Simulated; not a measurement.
Records of electronic-structure calculations.

```json
{"subject": "W2NS2 MXene bilayer (AA) in a perpendicular field", "lattice_ang": [[2.9658, 0.0, -0.0], [-1.4829, 2.5684, 0.0], [0.0, 0.0, 33.1713]], "atoms": [["S", 0.3333, 0.6667, 0.2713], ["W", 0.6667, 0.3333, 0.3209], ["N", 1.0, 1.0, 0.3629], ["W", 0.3333, 0.6667, 0.4046], ["S", 0.6667, 0.3333, 0.4542], ["S", 0.3333, 0.6667, 0.5458], ["W", 0.6667, 0.3333, 0.5954], ["N", 0.0, 0.0, 0.6371], ["W", 0.3333, 0.6667, 0.6791], ["S", 0.6667, 0.3333, 0.7287]], "method": "plane-wave DFT, LDA, built-in PAW (and 1 further level or step)", "program": "unnamed code", "settings_of_one_run": "cutoff 420 eV, 18×18×1 k-mesh, smearing width 0.02585 eV, 2 layers, stack W2NS2 MXene bilayer (AA)", "cost": "8 runs, 6.6 min in all on 4 threads of Intel Xeon Platinum 8488C (Sapphire Rapids), shared host (the runs of this entry)", "notes": "The program’s warnings: xc potential rough in thin density. The first relaxation ran with spin and lost its moment, and the later runs have none; other magnetic states were not tried. Spin-orbit coupling is left out, which matters for the bands of elements this heavy. The MXene’s terminations sit over the metal atoms of its far layer; the site over carbon or nitrogen, which some compounds prefer, was not run.", "results": {"gap_without_field": "none", "work_function_upper_face": "5.25 eV", "equivalent_conductor_thickness_atoms_held": "17.3 Å"}}
```

[Logs are printed without paths, hosts, clocks, repeated set-up lines and the standing remarks that a program may print on its own settings, such as how far it seeks lower states.]

[Hosts, paths, dates, database ids (printed as entryN), source tags and the programs' standing remarks are cut or masked in the printed files.]

[Maps of the electrostatic potential energy from the program leave out the sawtooth potential of an applied field or a dipole correction, so their vacuum need not be flat; planar profiles and work functions include it.]
